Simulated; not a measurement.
```xyz
10
Lattice="12.803 0.000 0.000 0.000 12.577 0.000 0.000 0.000 2.447" Properties=species:S:1:pos:R:3 subject="Fe wire along [111], 10 atoms a period: bands along the axis" method="DFT PBE, plane waves, PAW; relaxation of a wire's period; PAW set soft_1 (and 1 further level or step)" program="unnamed code" settings_of_one_run="cutoff 420 eV, 1×1×33 k-mesh, Fermi-Dirac occupations, smearing width 0.05 eV, collinear spin, PAW set soft 1, starting moments 2.4 2.4 2.4 2.4 2.4 2.4 2.4 2.4 2.4 2.4 μB" cost="2 runs, 3.9 min in all on 4 threads of AMD EPYC 7R43, shared host (the runs of this entry)" notes="The run is spin-polarised, with a total moment of 27.84 μB a cell (absolute 28.67). Values taken over the cell’s volume include its vacuum. No search over magnetic orders was made; another may lie lower." cell_length_pbe="2.447 Å" absolute_moment_pbe="28.7 μB" ballistic_conductance_by_band_crossings_a_lower_bound_pbe="8.5 G₀"
Fe    5.425    5.721    0.042
Fe    9.350    5.723   -0.112
Fe    3.489    4.596    0.828
Fe    5.371    8.065    0.814
Fe    7.433    4.512    0.818
Fe    9.315    7.980    0.804
Fe    3.453    6.854    1.744
Fe    5.430    3.445    1.745
Fe    7.378    6.856    1.590
Fe    7.373    9.132   -0.114
```

[Logs are printed without paths, hosts, clocks, repeated set-up lines and the standing remarks that a program may print on its own settings, such as how far it seeks lower states.]

[Hosts, paths, dates, database ids (printed as entryN), source tags and the programs' standing remarks are cut or masked in the printed files.]
